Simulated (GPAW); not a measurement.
# 1T-BiTeI monolayer: simulated STM images

Wanted: filled- and empty-state images of 1T-BiTeI monolayer, with its work function.

Main program and level: GPAW 26.7.0; GPAW, PAW setups; layer in a repeated cell with vacuum, relaxation of atoms and in-plane cell, in the first sound run; inputs show where later runs differ.

### Step 1. The structure

The cell holds 3 atoms: 1 I, 1 Bi and 1 Te. Cell: a = 4.377 Å, b = 4.377 Å, c = 21.226 Å, α = 90.0°, β = 90.0°, γ = 120.0°. Vacuum lies along c.

### Step 2. Relaxing the atoms

The atoms are relaxed first, since the surface dipole, and with it the work function, follows the positions of the outer layers.

Input file run.py:

```python
import json
import numpy as np
from ase import Atoms
from ase.filters import FrechetCellFilter
from ase.optimize import BFGS
from gpaw import GPAW, PW

slab = Atoms(
    ['I', 'Bi', 'Te'],
    positions=[
        [2.18863, 1.26360, 9.00000],
        [0.00000, 0.00000, 10.68506],
        [-0.00000, 2.52721, 12.22565]],
    cell=[[4.37725, 0.0, 0.0], [-2.18862, 3.79081, 0.0], [0.0, 0.0, 21.2256]],
    pbc=[True, True, True])

slab.calc = GPAW(mode=PW(600), xc='PBE', kpts={'size': (9, 9, 1), 'gamma': True},
                 occupations={'name': 'fermi-dirac', 'width': 0.05}, nbands='160%',
                 convergence={'density': 1e-05}, maxiter=200,
                 symmetry={'tolerance': 1e-3}, txt='slab.txt')
result = {}
# The in-plane cell is free; stress needs a cell that repeats along all three vectors
path = []
opt = BFGS(FrechetCellFilter(slab, mask=[1, 1, 0, 0, 0, 1]), maxstep=0.2)
opt.attach(lambda: path.append((slab.get_potential_energy(), slab.positions.tolist(), slab.get_forces().tolist())))
result['relaxed'] = bool(opt.run(fmax=0.02, steps=45))
result['path'] = path
result['cell'] = slab.cell.tolist()
print('in-plane lattice', slab.cell.cellpar().round(4)[[0, 1, 5]])
energy = slab.get_potential_energy()
fermi = slab.calc.get_fermi_level()
v = slab.calc.get_electrostatic_potential().mean((0, 1)) - fermi
n = slab.calc.get_pseudo_density().mean((0, 1))
L = slab.cell[2, 2]
z = np.arange(len(v)) * L / len(v)
low, high = slab.positions[:, 2].min(), slab.positions[:, 2].max()
below, above = np.interp([low - 6.8, high + 6.8], z, v)
slopes = [np.interp(x, z, np.gradient(v, z)) for x in (low - 6.8, high + 6.8)]
eps = np.array([[slab.calc.get_eigenvalues(k, s) for k in range(len(slab.calc.get_ibz_k_points()))]
                for s in range(slab.calc.get_number_of_spins())]) - fermi
top, bottom = eps[eps < 0].max(), eps[eps > 0].min()
dipole = slab.get_dipole_moment()[2]
print(f'energy {energy:.4f} eV, Fermi level {fermi:.4f} eV, dipole {dipole:.5f} e A')
print(f'potential 6.8 A off the faces, from the Fermi level: lower {below:.4f} eV, upper {above:.4f} eV')
print(f'slope of the potential there: lower {slopes[0]:.5f}, upper {slopes[1]:.5f} eV/A')
print(f'nearest levels on the mesh: {top:.4f} and {bottom:.4f} eV')
print('magnetic moment', round(slab.get_magnetic_moment(), 3))
result.update(energy=energy, fermi=fermi, dipole=dipole, below=below, above=above, slopes=slopes, edges=[top, bottom],
              z=z.tolist(), v=v.tolist(), n=n.tolist(), positions=slab.positions.tolist(),
              forces=slab.get_forces(apply_constraint=False).tolist(), moments=slab.get_magnetic_moments().tolist())
json.dump(result, open('result.json', 'w'))
```

Command:

```sh
$ OMP_NUM_THREADS=1 OPENBLAS_NUM_THREADS=1 python run.py
```

The program printed:

```text
Step          Energy          fmax
BFGS:    0       -9.975455        1.971479
BFGS:    1      -10.117736        1.633387
BFGS:    2      -10.411109        0.516927
BFGS:    3      -10.427402        0.300284
BFGS:    4      -10.432512        0.271110
BFGS:    5      -10.440165        0.316707
BFGS:    6      -10.452113        0.300934
BFGS:    7      -10.462887        0.285257
BFGS:    8      -10.469968        0.319510
BFGS:    9      -10.473980        0.242524
BFGS:   10      -10.476240        0.146140
BFGS:   11      -10.477681        0.055563
BFGS:   12      -10.478052        0.012777
in-plane lattice [  4.4186   4.4186 119.9999]
energy -10.4781 eV, Fermi level -1.9710 eV, dipole 0.04794 e A
potential 6.8 A off the faces, from the Fermi level: lower 5.0751 eV, upper 4.9817 eV
slope of the potential there: lower 0.02426, upper 0.02423 eV/A
nearest levels on the mesh: -0.8101 and 0.7001 eV
magnetic moment 0.0
```

Wall time 11 min (1 thread of Arm Neoverse V2, shared host); peak memory 0.51 GiB.

Numbers from this step:

| Quantity | Value |
| --- | --- |
| dipole along the normal | 0.04794 e·Å |
| levels nearest the Fermi level on the mesh | -0.8101, 0.7001 eV from the Fermi level |

Table of electrostatic potential energy of an electron (without an applied field's), less the Fermi level, planar mean by z:

| z (Å) | electrostatic potential energy of an electron (without an applied field's), less the Fermi level, planar mean (eV) |
| --- | --- |
| 0.0 | 5.03 |
| 0.5 | 5.04 |
| 1.0 | 5.05 |
| 1.5 | 5.07 |
| 2.0 | 5.08 |
| 2.5 | 5.09 |
| 3.0 | 5.10 |
| 3.5 | 5.11 |
| 4.0 | 5.13 |
| 4.5 | 5.14 |
| 5.0 | 5.15 |
| 5.5 | 5.16 |
| 6.0 | 5.16 |
| 6.5 | 5.12 |
| 7.0 | 4.88 |
| 7.5 | 3.82 |
| 8.0 | -0.469 |
| 8.5 | -10.2 |
| 9.0 | -8.44 |
| 9.5 | -0.962 |
| 10.0 | -2.04 |
| 10.5 | -10.3 |
| 11.0 | -10.9 |
| 11.5 | -4.09 |
| 12.0 | -6.70 |
| 12.5 | -11.9 |
| 13.0 | -3.48 |
| 13.5 | 2.49 |
| 14.0 | 4.26 |
| 14.5 | 4.72 |
| 15.0 | 4.84 |
| 15.5 | 4.88 |
| 16.0 | 4.90 |
| 16.5 | 4.91 |
| 17.0 | 4.93 |
| 17.5 | 4.94 |
| 18.0 | 4.95 |
| 18.5 | 4.96 |
| 19.0 | 4.98 |
| 19.5 | 4.99 |
| 20.0 | 5.00 |
| 20.5 | 5.01 |
| 21.0 | 5.02 |

The pseudo valence density, planar mean oscillates, so the rows of the table below give means over windows of 0.5 Å about each position, cut where the curve ends. Its maxima inside the range that stand out by 2 % of the span (Å: e/Å³): 8.14: 0.224, 9.20: 0.253, 10.79: 0.874, 12.91: 0.195. Its minima: 8.67: 0.111, 9.73: 0.187, 12.56: 0.0875.

The pseudo valence density, planar mean by z; means over each step:

| z (Å) | pseudo valence density, planar mean (e/Å³) |
| --- | --- |
| 5.0 | 4.7e-5 |
| 5.5 | 2.1e-4 |
| 6.0 | 9.1e-4 |
| 6.5 | 0.00396 |
| 7.0 | 0.0170 |
| 7.5 | 0.0699 |
| 8.0 | 0.184 |
| 8.5 | 0.163 |
| 9.0 | 0.198 |
| 9.5 | 0.216 |
| 10.0 | 0.232 |
| 10.5 | 0.623 |
| 11.0 | 0.652 |
| 11.5 | 0.304 |
| 12.0 | 0.227 |
| 12.5 | 0.113 |
| 13.0 | 0.177 |
| 13.5 | 0.0937 |
| 14.0 | 0.0280 |
| 14.5 | 0.00718 |
| 15.0 | 0.00177 |
| 15.5 | 4.3e-4 |
| 16.0 | 1.0e-4 |
| 16.5 | 2.6e-5 |

The relaxation lowered the energy of the cell by 0.503 eV (energies extrapolated to zero smearing; the optimiser's log prints free energies). The largest force left on a free atom is 0.013 eV/Å.

### Step 3. Plane waves, PBE

The work function is the vacuum plateau of the electrostatic potential less the Fermi level; a dipole layer lets the two faces have plateaus of their own.

This step: GPAW, PAW setups; slab in vacuum (GPAW 26.7.0).

The cell differs from the one that the last finished run ended in (c 21.226 → 21.772 Å).

Input file run.py:

```python
import json
import numpy as np
from ase import Atoms
from ase.dft.stm import STM
from gpaw import GPAW, PW

slab = Atoms(
    ['I', 'Bi', 'Te'],
    positions=[
        [2.20931, 1.27554, 9.00000],
        [0.00000, 0.00000, 11.06936],
        [-0.00000, 2.55109, 12.77241]],
    cell=[[4.41861, -0.0, 0.0], [-2.2093, 3.82663, 0.0], [0.0, 0.0, 21.7724]],
    pbc=[True, True, False])

slab.calc = GPAW(mode=PW(400), xc='PBE', kpts={'size': (9, 9, 1), 'gamma': True},
                 occupations={'name': 'fermi-dirac', 'width': 0.05}, nbands='160%',
                 convergence={'density': 1e-05}, maxiter=200,
                 poissonsolver={'dipolelayer': 'xy'},
                 symmetry={'tolerance': 1e-3}, txt='slab.txt')
result = {}
energy = slab.get_potential_energy()
fermi = slab.calc.get_fermi_level()
v = slab.calc.get_electrostatic_potential().mean((0, 1)) - fermi
n = slab.calc.get_pseudo_density().mean((0, 1))
L = slab.cell[2, 2]
z = np.arange(len(v)) * L / len(v)
low, high = slab.positions[:, 2].min(), slab.positions[:, 2].max()
below, above = np.interp([low - 6.8, high + 6.8], z, v)
slopes = [np.interp(x, z, np.gradient(v, z)) for x in (low - 6.8, high + 6.8)]
eps = np.array([[slab.calc.get_eigenvalues(k, s) for k in range(len(slab.calc.get_ibz_k_points()))]
                for s in range(slab.calc.get_number_of_spins())]) - fermi
top, bottom = eps[eps < 0].max(), eps[eps > 0].min()
dipole = slab.get_dipole_moment()[2]
print(f'energy {energy:.4f} eV, Fermi level {fermi:.4f} eV, dipole {dipole:.5f} e A')
print(f'potential 6.8 A off the faces, from the Fermi level: lower {below:.4f} eV, upper {above:.4f} eV')
print(f'slope of the potential there: lower {slopes[0]:.5f}, upper {slopes[1]:.5f} eV/A')
print(f'nearest levels on the mesh: {top:.4f} and {bottom:.4f} eV')
print('magnetic moment', round(slab.get_magnetic_moment(), 3))
result.update(energy=energy, fermi=fermi, dipole=dipole, below=below, above=above, slopes=slopes, edges=[top, bottom],
              z=z.tolist(), v=v.tolist(), n=n.tolist(), positions=slab.positions.tolist(),
              forces=slab.get_forces(apply_constraint=False).tolist(), moments=slab.get_magnetic_moments().tolist())

# Images need the states of the whole zone, up to time reversal
slab.calc = slab.calc.fixed_density(symmetry={'point_group': False}, txt='states.txt', nbands='220%',
                                    convergence={'bands': 'CBM+0.8'})
stm = STM(slab)
result['stm'] = []
for bias in [-0.5, 0.5]:
    height = high + 4.0
    current = stm.get_averaged_current(bias, height)
    x, y, h = stm.scan(bias, current)
    i, f = divmod(height / L * stm.ldos.shape[2], 1)
    I = abs((1 - f) * stm.ldos[:, :, int(i)] + f * stm.ldos[:, :, int(i) + 1])
    print(f'bias {bias} V: mean current at 4.0 A {current:.4e}, corrugation {np.ptp(h):.4f} A')
    result['stm'].append(dict(bias=bias, current=current, h=(h - high).tolist(), I=I.tolist()))
json.dump(result, open('result.json', 'w'))
```

The program printed:

```text
energy -10.4235 eV, Fermi level -2.0487 eV, dipole 0.03429 e A
potential 6.8 A off the faces, from the Fermi level: lower 5.2145 eV, upper 4.8457 eV
slope of the potential there: lower 0.00004, upper 0.00004 eV/A
nearest levels on the mesh: -0.8113 and 0.7010 eV
magnetic moment 0.0
bias -0.5 V: mean current at 4.0 A 0.0000e+00, corrugation 0.0000 A
bias 0.5 V: mean current at 4.0 A 0.0000e+00, corrugation 0.0000 A
```

Wall time 2.1 min (1 thread); peak memory 0.49 GiB.

This step gave:

* dipole along the normal: 0.03429 e·Å
* levels nearest the Fermi level on the mesh: -0.8113, 0.7010 eV from the Fermi level
* upper work function: 4.846 eV
* lower work function: 5.214 eV
* upper ionisation energy: 5.657 eV

The electrostatic potential energy of an electron (without an applied field's), less the Fermi level, planar mean by z:

| z (Å) | electrostatic potential energy of an electron (without an applied field's), less the Fermi level, planar mean (eV) |
| --- | --- |
| 0.0 | 5.03 |
| 0.5 | 5.21 |
| 1.0 | 5.21 |
| 1.5 | 5.21 |
| 2.0 | 5.21 |
| 2.5 | 5.21 |
| 3.0 | 5.21 |
| 3.5 | 5.21 |
| 4.0 | 5.21 |
| 4.5 | 5.21 |
| 5.0 | 5.21 |
| 5.5 | 5.21 |
| 6.0 | 5.21 |
| 6.5 | 5.19 |
| 7.0 | 5.09 |
| 7.5 | 4.66 |
| 8.0 | 2.81 |
| 8.5 | -3.82 |
| 9.0 | -11.9 |
| 9.5 | -4.82 |
| 10.0 | -0.383 |
| 10.5 | -4.67 |
| 11.0 | -12.5 |
| 11.5 | -7.85 |
| 12.0 | -3.81 |
| 12.5 | -9.71 |
| 13.0 | -9.62 |
| 13.5 | -0.470 |
| 14.0 | 3.44 |
| 14.5 | 4.49 |
| 15.0 | 4.76 |
| 15.5 | 4.82 |
| 16.0 | 4.84 |
| 16.5 | 4.84 |
| 17.0 | 4.85 |
| 17.5 | 4.85 |
| 18.0 | 4.85 |
| 18.5 | 4.85 |
| 19.0 | 4.85 |
| 19.5 | 4.85 |
| 20.0 | 4.85 |
| 20.5 | 4.85 |
| 21.0 | 4.85 |
| 21.5 | 4.90 |

The pseudo valence density, planar mean oscillates, so the rows of the table below give means over windows of 1 Å about each position, cut where the curve ends. Its maxima inside the range that stand out by 2 % of the span (Å: e/Å³): 8.5: 0.229, 9.5: 0.252, 11.0: 0.847, 13.3: 0.198. Its minima: 8.9: 0.119, 10.2: 0.191, 12.9: 0.0848.

The pseudo valence density, planar mean by z; means over each step:

| z (Å) | pseudo valence density, planar mean (e/Å³) |
| --- | --- |
| 5 | 2.4e-5 |
| 6 | 4.7e-4 |
| 7 | 0.00908 |
| 8 | 0.115 |
| 9 | 0.179 |
| 10 | 0.223 |
| 11 | 0.625 |
| 12 | 0.283 |
| 13 | 0.146 |
| 14 | 0.0700 |
| 15 | 0.00526 |
| 16 | 3.3e-4 |
| 17 | 2.1e-5 |

The layer is gapped, so the Fermi level lies somewhere inside the gap, set by smearing and numerics, and these work functions are no property of the material; the band edges below the vacuum level are. The potential is flat to 3.9e-5 eV/Å where it is read, so the vacuum is wide enough. At -0.5 and 0.5 V the search found no usable constant-current contour near the set height, since the window lies inside the gap and carries no current, so the printed corrugation is no image; it is left out.

### Step 4. Results

```yaml
work_function_upper_and_lower_face_fermi_level_placed_in_the_gap_by_the_smearing: 4.846 and 5.214 eV
ionisation_energy_from_the_upper_face_highest_filled_level_on_the_mesh: 5.66 eV
electron_affinity_from_the_upper_face_lowest_empty_kohn_sham_level_on_the_mesh: 4.14 eV
dipole_along_the_normal: 0.0343 e Å
```

In words: With plane waves and PBE the ionisation energy from the upper face is 5.66 eV and the Kohn-Sham electron affinity 4.14 eV. The two faces differ by 0.37 eV, the step that the slab's dipole makes (e p/(ε0 A) gives 0.37 eV), so the dipole layer is needed. The levels nearest the Fermi level on the mesh lie 1.51 eV apart, so the slab is gapped there: the smearing puts the Fermi level inside the gap, and from either face the ionisation energy is the work function plus 0.81 eV. Both are Kohn-Sham levels on the mesh, and semilocal gaps are too small, so the affinity tends to come out too large and the ionisation energy too small. With elements this heavy, spin-orbit coupling can move band edges by tenths of an eV. The relaxation of atoms and cell ran in a fully periodic cell without the dipole layer, so the atoms of this polar layer felt a small spurious field. The layer's cell and atoms come from the relaxation; spin-orbit coupling and temperature are left out.

[Logs are printed without paths, hosts, clocks, repeated set-up lines and the standing remarks that a program may print on its own settings, such as how far it seeks lower states.]

[Hosts, paths, dates, database ids (printed as entryN), source tags and the programs' standing remarks are cut or masked in the printed files.]
